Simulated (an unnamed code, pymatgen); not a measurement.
# Y2B: diffraction from a script

Wanted: positions, intensities and indices of the lines of Y2B. The structure is made up (other elements in a known structure type) and was relaxed with DFT (PBE) in that symmetry; it need not be stable.

Library: pymatgen 2026.9.24; kinematic powder neutron diffraction, constant wavelength, bound coherent scattering lengths of natural elements, Lorentz factor 1/(sin² θ cos θ), nuclear scattering alone.

## Run 1: neutrons of λ = 1 Å (absorption by B left out)

File sample.cif:

```cif
data_sample
_cell_length_a 3.74821
_cell_length_b 3.74821
_cell_length_c 18.91009
_cell_angle_alpha 90.0000
_cell_angle_beta 90.0000
_cell_angle_gamma 120.0000
_space_group_name_H-M_alt 'R-3m'
_space_group_IT_number 166
loop_
_space_group_symop_operation_xyz
  'x,y,z'
  '-x,-y,-z'
  '-y,x-y,z'
  'y,-x+y,-z'
  '-x+y,-x,z'
  'x-y,x,-z'
  'y,x,-z'
  '-y,-x,z'
  'x-y,-y,-z'
  '-x+y,y,z'
  '-x,-x+y,-z'
  'x,x-y,z'
  'x+333333/1000000,y+666667/1000000,z+666667/1000000'
  '-x+333333/1000000,-y+666667/1000000,-z+666667/1000000'
  '-y+333333/1000000,x-y+666667/1000000,z+666667/1000000'
  'y+333333/1000000,-x+y+666667/1000000,-z+666667/1000000'
  '-x+y+333333/1000000,-x+666667/1000000,z+666667/1000000'
  'x-y+333333/1000000,x+666667/1000000,-z+666667/1000000'
  'y+333333/1000000,x+666667/1000000,-z+666667/1000000'
  '-y+333333/1000000,-x+666667/1000000,z+666667/1000000'
  'x-y+333333/1000000,-y+666667/1000000,-z+666667/1000000'
  '-x+y+333333/1000000,y+666667/1000000,z+666667/1000000'
  '-x+333333/1000000,-x+y+666667/1000000,-z+666667/1000000'
  'x+333333/1000000,x-y+666667/1000000,z+666667/1000000'
  'x+666667/1000000,y+333333/1000000,z+333333/1000000'
  '-x+666667/1000000,-y+333333/1000000,-z+333333/1000000'
  '-y+666667/1000000,x-y+333333/1000000,z+333333/1000000'
  'y+666667/1000000,-x+y+333333/1000000,-z+333333/1000000'
  '-x+y+666667/1000000,-x+333333/1000000,z+333333/1000000'
  'x-y+666667/1000000,x+333333/1000000,-z+333333/1000000'
  'y+666667/1000000,x+333333/1000000,-z+333333/1000000'
  '-y+666667/1000000,-x+333333/1000000,z+333333/1000000'
  'x-y+666667/1000000,-y+333333/1000000,-z+333333/1000000'
  '-x+y+666667/1000000,y+333333/1000000,z+333333/1000000'
  '-x+666667/1000000,-x+y+333333/1000000,-z+333333/1000000'
  'x+666667/1000000,x-y+333333/1000000,z+333333/1000000'
loop_
_atom_site_label
_atom_site_type_symbol
_atom_site_fract_x
_atom_site_fract_y
_atom_site_fract_z
_atom_site_occupancy
  Y1 Y 0.000000 0.000000 0.74213 1
  B1 B 0.000000 0.000000 0.000000 1
```

File run.py:

```python
from pymatgen.analysis.diffraction.neutron import NDCalculator
from pymatgen.core import Structure

s = Structure.from_file("sample.cif")
print(s.composition.formula, "|", len(s), "sites | density %.3f g/cm^3" % s.density)
calc = NDCalculator(wavelength=1, debye_waller_factors={"Y": 0.35, "B": 0.61})
pat = calc.get_pattern(s, two_theta_range=(1, 55))
print("two_theta,d_spacing,intensity,reflections")
for tt, d, i, hkls in zip(pat.x, pat.d_hkls, pat.y, pat.hkls):
    if i < 0.5:
        continue
    print(f"{tt:.3f},{d:.4f},{i:.2f}," + " ".join("(" + " ".join(map(str, h["hkl"])) + ")x%d" % h["multiplicity"] for h in hkls))
```

```console
$ python run.py
```

```text
Y6 B3 | 9 sites | density 4.084 g/cm^3
two_theta,d_spacing,intensity,reflections
9.099,6.3034,25.56,(0 0 0 3)x2
17.983,3.1993,6.94,(1 0 -1 1)x12
18.257,3.1517,10.12,(0 0 0 6)x2
18.746,3.0702,32.55,(1 0 -1 2)x12
21.538,2.6760,100.00,(1 0 -1 4)x12
27.867,2.0764,15.75,(1 0 -1 7)x12
30.338,1.9108,46.14,(1 0 -1 8)x12
30.947,1.8741,49.96,(2 -1 -1 0)x6
32.322,1.7964,11.99,(2 -1 -1 3)x12
35.637,1.6340,6.34,(1 0 -1 10)x12
36.022,1.6171,1.68,(2 0 -2 1)x12
36.167,1.6108,15.99,(2 -1 -1 6)x12
36.429,1.5996,8.90,(2 0 -2 2)x12
36.998,1.5758,8.87,(0 0 0 12)x2
38.018,1.5351,32.23,(2 0 -2 4)x12
38.431,1.5192,13.22,(1 0 -1 11)x12
42.126,1.3912,6.87,(2 0 -2 7)x12
43.888,1.3380,22.18,(2 0 -2 8)x12
44.255,1.3274,1.01,(1 0 -1 13)x12
46.733,1.2607,4.21,(0 0 0 15)x2
47.274,1.2471,2.39,(1 0 -1 14)x12
47.905,1.2316,3.65,(2 0 -2 10)x12
48.208,1.2243,1.82,(3 -1 -2 1)x24
48.529,1.2167,10.39,(3 -1 -2 2)x24
48.982,1.2061,30.60,(2 -1 -1 12)x12
49.800,1.1875,37.90,(3 -1 -2 4)x24
50.133,1.1802,7.80,(2 0 -2 11)x12
53.179,1.1171,8.63,(3 -1 -2 7)x24
53.516,1.1106,10.22,(1 0 -1 16)x12
54.666,1.0889,28.90,(3 -1 -2 8)x24
54.978,1.0832,0.70,(2 0 -2 13)x12
```

It took 1.1 s on 4 threads of Arm Neoverse V2, on a shared host, peak memory 0.16 GiB.

31 lines are printed; the strongest is 104 at 21.54° (d = 2.676 Å).

**Reading.** The cell of run 1 is trigonal, R-3m. All indices obey -h+k+l=3n, so the lattice is rhombohedrally centred (R). The space group sets no further condition on zones or rows. Absences alone leave R3, R-3, R32, R3m and R-3m; intensities must choose among them. pymatgen writes hexagonal indices with four numbers and prints one member of each family of equal d, which need not be the member that the centring allows; its multiplicities count absent members too.

[Logs are printed without paths, hosts, clocks, repeated set-up lines and the standing remarks that a program may print on its own settings, such as how far it seeks lower states.]

[A formula made up here can match a known compound.]
